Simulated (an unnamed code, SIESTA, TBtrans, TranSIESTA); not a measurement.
# 2 layers of NaF(001) between Nb(100) leads: electron transport, part 3 of 4

Aim: how much does the transmission of 2 layers of NaF(001) between Nb(100) leads hang on the level of theory, and what does each level cost? The current runs along the third cell vector; the first and last atoms are layers of the leads.

SIESTA 5.4.2, TranSIESTA 5.4.2, TBtrans 5.4.2 and the unnamed code; PBE, numerical atomic orbitals (DZP), PseudoDojo norm-conserving files converted to PSML; other levels are named step by step (the session's first sound run).

So far, conductance (G₀): step 4 (transmission at zero bias, case PBE, DZP) 0.0241. Also open channels of the lead: step 4 2.68.

## Step 6: The junction at zero bias, case energy shift 0.02 Ry

This step: PBE, numerical atomic orbitals (DZP), PseudoDojo norm-conserving files converted to PSML; open system by non-equilibrium Green functions (TranSIESTA 5.4.2).

Changed here: energy shift 0.02 Ry. The energy shift sets how far the orbitals reach: a smaller one gives longer tails, which matter for tunnelling. The electrode was run again at this level first.

DEV.fdf reads:

```
SystemLabel DEV
NumberOfAtoms 16
NumberOfSpecies 3
%block ChemicalSpeciesLabel
  1 41 Nb
  2 9 F
  3 11 Na
%endblock ChemicalSpeciesLabel
LatticeConstant 1.0 Ang
%block LatticeVectors
  3.320000 0.000000 0.000000
  0.000000 3.320000 0.000000
  0.000000 0.000000 25.560000
%endblock LatticeVectors
AtomicCoordinatesFormat Ang
%block AtomicCoordinatesAndAtomicSpecies
  0.000000 0.000000 0.830000 1
  1.660000 1.660000 2.490000 1
  0.000000 0.000000 4.150000 1
  1.660000 1.660000 5.810000 1
  0.000000 0.000000 7.470000 1
  1.660000 1.660000 9.130000 1
  1.660000 1.660000 11.630000 2
  0.000000 0.000000 11.630000 3
  0.000000 0.000000 13.930000 2
  1.660000 1.660000 13.930000 3
  0.000000 0.000000 16.430000 1
  1.660000 1.660000 18.090000 1
  0.000000 0.000000 19.750000 1
  1.660000 1.660000 21.410000 1
  0.000000 0.000000 23.070000 1
  1.660000 1.660000 24.730000 1
%endblock AtomicCoordinatesAndAtomicSpecies
XC.Functional GGA
XC.Authors PBE
PAO.BasisSize DZP
PAO.EnergyShift 0.02 Ry
PAO.SplitNorm 0.15
Mesh.Cutoff 300 Ry
ElectronicTemperature 300 K
Spin non-polarized
MaxSCFIterations 200
SCF.MustConverge true
SCF.DM.Tolerance 0.002
SCF.H.Tolerance 0.03 eV
TS.SCF.DM.Tolerance 0.0001
TS.SCF.H.Tolerance 2.205e-04 Ry
SCF.Mixer.Method Pulay
SCF.Mixer.Weight 0.05
SCF.Mixer.History 10
WriteMullikenPop 1
%block kgrid.MonkhorstPack
  8 0 0 0.0
  0 8 0 0.0
  0 0 2 0.0
%endblock kgrid.MonkhorstPack
%block TS.Elecs
  Left
  Right
%endblock TS.Elecs
%block TS.Elec.Left
  HS ELEC.TSHS
  DM-init bulk
  chemical-potential Left
  semi-inf-direction -A3
  electrode-position 1
  bulk true
  Eta 0.0001 eV
  Out-of-core true
  tbt.Out-of-core false
%endblock TS.Elec.Left
%block TS.Elec.Right
  HS ELEC.TSHS
  DM-init bulk
  chemical-potential Right
  semi-inf-direction +A3
  electrode-position end -1
  bulk true
  Eta 0.0001 eV
  Out-of-core true
  tbt.Out-of-core false
%endblock TS.Elec.Right
%block TS.ChemPots
  Left
  Right
%endblock TS.ChemPots
%block TS.ChemPot.Left
  mu V/2
  contour.eq
    begin
      C-Left
      T-Left
    end
%endblock TS.ChemPot.Left
%block TS.Contour.C-Left
  part circle
  from -80.0 eV + V/2 to -10 kT + V/2
  points 40
  method g-legendre
%endblock TS.Contour.C-Left
%block TS.Contour.T-Left
  part tail
  from prev to inf
  points 10
  method g-fermi
%endblock TS.Contour.T-Left
%block TS.ChemPot.Right
  mu -V/2
  contour.eq
    begin
      C-Right
      T-Right
    end
%endblock TS.ChemPot.Right
%block TS.Contour.C-Right
  part circle
  from -80.0 eV - V/2 to -10 kT - V/2
  points 40
  method g-legendre
%endblock TS.Contour.C-Right
%block TS.Contour.T-Right
  part tail
  from prev to inf
  points 10
  method g-fermi
%endblock TS.Contour.T-Right
TS.Elecs.Neglect.Principal true
TS.Contours.Eq.Pole 2.5 eV
%block TS.Contours.nEq
  neq
%endblock TS.Contours.nEq
%block TS.Contour.nEq.neq
  part line
  from -|V|/2 - 5 kT to |V|/2 + 5 kT
  delta 0.02 eV
  method mid-rule
%endblock TS.Contour.nEq.neq
Diag.ParallelOverK true
SaveElectrostaticPotential true
DM.UseSaveDM true
SolutionMethod transiesta
TS.Voltage 0 eV
TS.SCF.dQ.Converge false
TS.Contours.nEq.Eta 0.005 eV
```

Run with:

```bash
$ OMP_NUM_THREADS=1 mpirun -n 4 siesta DEV.fdf > short.scf0.out
```

The program printed:

```text
[...]
initatomlists: Number of atoms, orbitals, and projectors:     16   272   258
siesta: k-grid: Number of k-points = 77
ts: Voltage                                         =    0.0000 Volts
Attempting to read DM, EDM from TSDE file... Failed...
Attempting to read DM from file... Failed...
InitMesh: MESH = 36 x 36 x 270 = 349920
[...]
iscf     Eharris(eV)        E_KS(eV)     FreeEng(eV)     dDmax    Ef(eV) dHmax(eV)
[...]
ts-scf:   32   -29735.806028   -29735.794879   -29735.794879  0.000261 -3.069461  0.013672
[...]
ts-scf:   34   -29735.791549   -29735.798520   -29735.798520  0.000135 -3.069461  0.005610
ts-q:    82.131    50.186     1.837    50.186     1.837 -0.888E-02
ts-scf:   35   -29735.781961   -29735.790311   -29735.790311  0.000078 -3.069461  0.001805
[...]
SCF Convergence by DM+H criterion
max |DM_out - DM_in|         :     0.0000778846
max |H_out - H_in|      (eV) :     0.0018053429
     Q(TS) - Q(dev)          :    -0.0088831229
SCF cycle converged after 35 iterations
Total charge                  [Q]  :    187.99112
Excess charge                [dQ]  : -8.88312E-03
siesta:         Total =  -24151.293803
siesta:         Fermi =      -3.069461
Job completed
```

The open region is not held to a fixed charge; it ends 0.0089 electron under neutrality, which is small. The largest force on an atom between the electrode layers and over 3 Å from them is 1.4 eV/Å, so this geometry lies well off its minimum at this level.

## Step 7: T(E) at 0 V, case energy shift 0.02 Ry

This step: PBE, numerical atomic orbitals (DZP), PseudoDojo norm-conserving files converted to PSML; open system by non-equilibrium Green functions (TBtrans 5.4.2).

TBT.fdf reads:

```
TS.Voltage 0 eV
%block TBT.k
  16 0 0 0.0
  0 16 0 0.0
  0 0 1 0.0
%endblock TBT.k
%block TBT.Contour.line
  from -1.02 eV to 1.02 eV
  delta 0.04 eV
  method mid-rule
%endblock TBT.Contour.line
TBT.T.Bulk true
TBT.DOS.Gf true
TBT.T.Eig 0
TBT.Elecs.Eta 0.0001 eV
%include DEV.fdf
```

Run with:

```bash
$ OMP_NUM_THREADS=1 mpirun -n 4 tbtrans TBT.fdf > short.tbt0.out
```

The program printed:

```text
[set-up: chosen lines alone; mixer, timer, moment and ruler lines and repeats of a warning are left out throughout]
                           *  WELCOME TO TBtrans  *
reinit: Reading from file TBT.fdf
reinit: System Label: DEV
tbt: Number of transport k-points = 130
tbt: Electronic temperature (reference)             =  300.0000 K
tbt: No applied bias
tbt:           >> Electrodes <<
tbt: >> Left
tbt:   Chemical shift                               =    0.000000 eV
tbt:   Electronic temperature                       =  300.000000 K
[...]
tbt:   Chemical shift                               =    0.000000 eV
tbt:   Electronic temperature                       =  300.000000 K
tbt:   Electrode self-energy imaginary Eta          =  0.1000E-03 eV
ts:              >> TBtrans contour <<
 Left principal cell is perfect!
 Right principal cell is perfect!
Region (8): [A]-device
  [ 5 -- 12 ]
  [ 1 -- 4 ]
  [ 13 -- 16 ]
  [ 8 -- 12 ]
Region (3): [TRI] device region
tbt: Estimated file size of DEV.TBT.nc: 6.963 MB
[...]
Currents (ensure entire Fermi function window):
Left -> Right, V [V] / I [A]:  0.00000     V /  0.00000     A
Left -> Right, V [V] / P [W]:  0.00000     V /  0.00000     W
```

One spin. Transmission against energy, zero at the Fermi level:

energy (eV), transmission and a bar:
```
   -1.000     0.0011 
   -0.920     0.0011 
   -0.800     0.0018 
   -0.720     0.0028 #
   -0.600     0.0168 ######
   -0.560     0.0195 #######
   -0.520     0.0101 ####
   -0.440     0.0040 #
   -0.400     0.0140 #####
   -0.320     0.0103 ####
   -0.240     0.0087 ###
   -0.160     0.0338 #############
   -0.040     0.0255 ##########
    0.000     0.0315 ############
    0.040     0.0368 ##############
    0.120     0.0486 ###################
    0.160     0.0376 ##############
    0.240     0.0164 ######
    0.320     0.0144 #####
    0.440     0.0413 ################
    0.480     0.0599 #######################
    0.520     0.0593 #######################
    0.600     0.0509 ####################
    0.720     0.0580 #######################
    0.800     0.0611 ########################
    0.920     0.0595 #######################
    1.000     0.0768 ##############################
```

The conductance is 0.0318 G0, 32 % over that of the case PBE, DZP. Per area that is a resistance of 0.0447 Ω µm².

## Step 8: Self-consistent junction, 0 V

This step: PBE, numerical atomic orbitals (TZP), PseudoDojo norm-conserving files converted to PSML; open system by non-equilibrium Green functions (TranSIESTA 5.4.2).

Changed here: basis TZP, energy shift 0.002 Ry. A smaller basis is cheaper as a rule and a larger one more complete; the conductance shows what that is worth. The electrode was run again at this level first.

Changes to DEV.fdf since step 6:

```diff
@@ -35,4 +35,4 @@
 XC.Authors PBE
-PAO.BasisSize DZP
-PAO.EnergyShift 0.02 Ry
+PAO.BasisSize TZP
+PAO.EnergyShift 0.002 Ry
 PAO.SplitNorm 0.15
```

Run with:

```bash
$ OMP_NUM_THREADS=1 mpirun -n 4 siesta DEV.fdf > long.scf0.out
```

The program printed:

```text
[set-up: chosen lines alone; mixer, timer, moment and ruler lines and repeats of a warning are left out throughout]
                           *  WELCOME TO SIESTA  *
reinit: Reading from file DEV.fdf
reinit: System Label: DEV
Semicore shell(s) with  8 electrons included in the valence for Nb
Semicore shell(s) with  8 electrons included in the valence for Na
# WARNING: This information might be incomplete!
siesta: System type = bulk
initatomlists: Number of atoms, orbitals, and projectors:     16   354   258
redata: Spin configuration                          = none
redata: Mesh Cutoff                                 =   300.0000 Ry
redata: Max. number of SCF Iter                     =      200
Total number of electrons:   188.000000
siesta: k-grid: Number of k-points = 77
Electrode: Left has very few k-points in the semi-infinite direction, at least 20 is recommended.
ts: Voltage                                         =    0.0000 Volts
ts: Electronic temperature                          =  300.000000 K
ts: Solution method                                 =    BTD
ts:           >> Electrodes <<
ts: >> Left
ts:   Semi-infinite direction for electrode         = negative wrt. E3
ts:   Chemical shift                                =    0.000000 eV
ts:   Electronic temperature                        =  300.000000 K
ts:   Bulk H, S in electrode region                 =    T
ts: >> Right
ts:   Semi-infinite direction for electrode         = positive wrt. E3
ts:   Chemical shift                                =    0.000000 eV
ts:   Electronic temperature                        =  300.000000 K
ts:   Bulk H, S in electrode region                 =    T
ts:            >> Residual contour <<
ts:    Number of poles                              =   16
ts:          >> Equilibrium contour <<
 Left principal cell is extending out with 1472 elements:
    Atom 4 connects with atom 1
    Orbital 84 connects with orbital 9
    Hamiltonian value: |H(84,10609)|@R=2 =  0.640E-01 eV
    Overlap          :  S(84,10609)|@R=2 = -0.125E-02
 Right principal cell is extending out with 1472 elements:
    Atom 1 connects with atom 4
    Orbital 9 connects with orbital 84
    Hamiltonian value: |H(9,19584)|@R=-2 =  0.640E-01 eV
    Overlap          :  S(9,19584)|@R=-2 = -0.125E-02
Attempting to read DM, EDM from TSDE file... Failed...
Attempting to read DM from file... Failed...
transiesta: Initialization run using siesta
InitMesh: MESH = 36 x 36 x 270 = 349920
InitMesh: Mesh cutoff (required, used) =   300.000   308.395 Ry
[...]
iscf     Eharris(eV)        E_KS(eV)     FreeEng(eV)     dDmax    Ef(eV) dHmax(eV)
   scf:    1   -23747.037311   -24058.513502   -24058.542075  1.005965 -5.288372116.847968
   scf:    2   -14533.490997   -21283.764972   -21283.789525  1.733669 -7.424695662.100771
   scf:    3   -24172.686913   -24160.044345   -24160.067508  1.502414 -5.492356 10.145708
   scf:    4   -24161.147071   -24161.261074   -24161.283608  0.090733 -5.596846 14.674508
   scf:    5   -24144.957763   -24159.114567   -24159.151023  0.263178 -5.918836 33.251489
[... further lines left out ...]
ts-scf:  198   -90434.111232   -12010.054951   -12010.054951********** -6.432073**********
ts-q:   223.962    50.701    -6.030    50.701  -257.150 -0.125E+03
ts-scf:  199   566370.715999   199502.413315   199502.413315714.917247 -6.432073**********
ts-q:   115.317    50.701    -5.194    50.701   -36.867 -0.120E+02
ts-scf:  200   -76359.150466   -26574.489809   -26574.489809782.184135 -6.432073441.442845
SCF_NOT_CONV: SCF did not converge in maximum number of steps (required).
[...]
Stopping Program from Node:    3
```

No converged result was reached; the numbers in the log don't describe the system.

The cycle did not converge within its cap.

## Step 9: Self-consistent junction, 0 V, case functional LDA

This step: LDA, numerical atomic orbitals (DZP), PseudoDojo norm-conserving files converted to PSML; open system by non-equilibrium Green functions (TranSIESTA 5.4.2).

Changed here: functional LDA. The functional moves the levels of the channel against the Fermi level. The electrode was run again at this level first.

Changes to DEV.fdf since step 8:

```diff
@@ -33,6 +33,6 @@
 %endblock AtomicCoordinatesAndAtomicSpecies
-XC.Functional GGA
-XC.Authors PBE
-PAO.BasisSize TZP
-PAO.EnergyShift 0.002 Ry
+XC.Functional LDA
+XC.Authors PW92
+PAO.BasisSize DZP
+PAO.EnergyShift 0.01 Ry
 PAO.SplitNorm 0.15
```

Run with:

```bash
$ OMP_NUM_THREADS=1 mpirun -n 4 siesta DEV.fdf > lda.scf0.out
```

The program printed:

```text
[...]
initatomlists: Number of atoms, orbitals, and projectors:     16   272   258
siesta: k-grid: Number of k-points = 77
ts: Voltage                                         =    0.0000 Volts
Attempting to read DM, EDM from TSDE file... Failed...
Attempting to read DM from file... Failed...
InitMesh: MESH = 36 x 36 x 270 = 349920
[...]
iscf     Eharris(eV)        E_KS(eV)     FreeEng(eV)     dDmax    Ef(eV) dHmax(eV)
[...]
ts-scf:   32   -29770.299245   -29770.276853   -29770.276853  0.000464 -4.586713  0.005388
[...]
ts-scf:   34   -29770.293039   -29770.292961   -29770.292961  0.000140 -4.586713  0.003144
ts-q:    82.162    50.190     1.818    50.190     1.818 -0.116E-01
ts-scf:   35   -29770.299052   -29770.295981   -29770.295981  0.000077 -4.586713  0.001095
[...]
SCF Convergence by DM+H criterion
max |DM_out - DM_in|         :     0.0000771069
max |H_out - H_in|      (eV) :     0.0010952561
     Q(TS) - Q(dev)          :    -0.0115615796
SCF cycle converged after 35 iterations
Total charge                  [Q]  :    187.98844
Excess charge                [dQ]  : -1.15616E-02
siesta:         Total =  -24170.475793
siesta:         Fermi =      -4.586713
Job completed
```

The open region is not held to a fixed charge; it ends 0.012 electron under neutrality, which is small. The largest force on an atom between the electrode layers and over 3 Å from them is 1.4 eV/Å, so this geometry lies well off its minimum at this level.

## Step 10: T(E) at 0 V, case functional LDA

This step: LDA, numerical atomic orbitals (DZP), PseudoDojo norm-conserving files converted to PSML; open system by non-equilibrium Green functions (TBtrans 5.4.2).

TBT.fdf is that of step 7.

Run with:

```bash
$ OMP_NUM_THREADS=1 mpirun -n 4 tbtrans TBT.fdf > lda.tbt0.out
```

The program printed:

```text
[set-up: chosen lines alone; mixer, timer, moment and ruler lines and repeats of a warning are left out throughout]
                           *  WELCOME TO TBtrans  *
reinit: Reading from file TBT.fdf
reinit: System Label: DEV
tbt: Number of transport k-points = 130
tbt: Electronic temperature (reference)             =  300.0000 K
tbt: No applied bias
tbt:           >> Electrodes <<
tbt: >> Left
tbt:   Chemical shift                               =    0.000000 eV
tbt:   Electronic temperature                       =  300.000000 K
[...]
tbt:   Chemical shift                               =    0.000000 eV
tbt:   Electronic temperature                       =  300.000000 K
tbt:   Electrode self-energy imaginary Eta          =  0.1000E-03 eV
ts:              >> TBtrans contour <<
 Left principal cell is perfect!
 Right principal cell is perfect!
Region (8): [A]-device
  [ 5 -- 12 ]
  [ 1 -- 4 ]
  [ 13 -- 16 ]
  [ 8 -- 12 ]
Region (3): [TRI] device region
tbt: Estimated file size of DEV.TBT.nc: 6.964 MB
[...]
Currents (ensure entire Fermi function window):
Left -> Right, V [V] / I [A]:  0.00000     V /  0.00000     A
Left -> Right, V [V] / P [W]:  0.00000     V /  0.00000     W
```

One spin. Transmission against energy, zero at the Fermi level:

| energy (eV) | transmission |
| --- | --- |
| -1.000 | 8.3e-4 |
| -0.920 | 8.1e-4 |
| -0.880 | 8.0e-4 |
| -0.800 | 0.00160 |
| -0.720 | 0.00264 |
| -0.640 | 0.0110 |
| -0.600 | 0.0171 |
| -0.560 | 0.0275 |
| -0.520 | 0.00405 |
| -0.440 | 0.00495 |
| -0.360 | 0.0117 |
| -0.320 | 0.0104 |
| -0.240 | 0.0107 |
| -0.160 | 0.0381 |
| -0.120 | 0.0310 |
| -0.040 | 0.0344 |
| 0.000 | 0.0482 |
| 0.040 | 0.0609 |
| 0.120 | 0.0455 |
| 0.160 | 0.0364 |
| 0.240 | 0.0145 |
| 0.320 | 0.0131 |
| 0.360 | 0.0121 |
| 0.440 | 0.0274 |
| 0.520 | 0.0644 |
| 0.600 | 0.0668 |
| 0.640 | 0.0680 |
| 0.720 | 0.0685 |
| 0.800 | 0.0677 |
| 0.880 | 0.0696 |
| 0.920 | 0.0828 |
| 1.000 | 0.0949 |

The conductance is 0.0465 G0, 1.9 times that of the case PBE, DZP. Per area that is a resistance of 0.0306 Ω µm².

## Step 11: The junction at zero bias, case basis TZP

This step: PBE, numerical atomic orbitals (TZP), PseudoDojo norm-conserving files converted to PSML; open system by non-equilibrium Green functions (TranSIESTA 5.4.2).

Changed here: basis TZP. A smaller basis is cheaper as a rule and a larger one more complete; the conductance shows what that is worth. The electrode was run again at this level first.

Changes to DEV.fdf since step 9:

```diff
@@ -33,5 +33,5 @@
 %endblock AtomicCoordinatesAndAtomicSpecies
-XC.Functional LDA
-XC.Authors PW92
-PAO.BasisSize DZP
+XC.Functional GGA
+XC.Authors PBE
+PAO.BasisSize TZP
 PAO.EnergyShift 0.01 Ry
```

Run with:

```bash
$ OMP_NUM_THREADS=1 mpirun -n 4 siesta DEV.fdf > tzp.scf0.out
```

The program printed:

```text
[...]
initatomlists: Number of atoms, orbitals, and projectors:     16   354   258
siesta: k-grid: Number of k-points = 77
ts: Voltage                                         =    0.0000 Volts
Attempting to read DM, EDM from TSDE file... Failed...
Attempting to read DM from file... Failed...
InitMesh: MESH = 36 x 36 x 270 = 349920
[...]
iscf     Eharris(eV)        E_KS(eV)     FreeEng(eV)     dDmax    Ef(eV) dHmax(eV)
[...]
ts-scf:   30   -29751.924271   -29751.970092   -29751.970092  0.000450 -4.391601  0.037255
[...]
ts-scf:   32   -29751.988431   -29751.985141   -29751.985141  0.000146 -4.391601  0.004846
ts-q:    82.289    50.366     1.667    50.366     1.667 -0.112E-01
ts-scf:   33   -29751.987531   -29751.986308   -29751.986308  0.000081 -4.391601  0.002224
[...]
SCF Convergence by DM+H criterion
max |DM_out - DM_in|         :     0.0000808845
max |H_out - H_in|      (eV) :     0.0022238603
     Q(TS) - Q(dev)          :    -0.0112287080
SCF cycle converged after 33 iterations
Total charge                  [Q]  :    187.98877
Excess charge                [dQ]  : -1.12287E-02
siesta:         Total =  -24162.119276
siesta:         Fermi =      -4.391601
Job completed
```

The open region is not held to a fixed charge; it ends 0.011 electron under neutrality, which is small. The largest force on an atom between the electrode layers and over 3 Å from them is 1.3 eV/Å, so this geometry lies well off its minimum at this level.

[end of part 3 of 4]

[Logs are printed without paths, hosts, clocks, repeated set-up lines and the standing remarks that a program may print on its own settings, such as how far it seeks lower states.]

[Hosts, paths, dates, database ids (printed as entryN), source tags and the programs' standing remarks are cut or masked in the printed files.]

[The hand estimate by Mott's formula is printed only where it lies within 25 % of the full integral.]
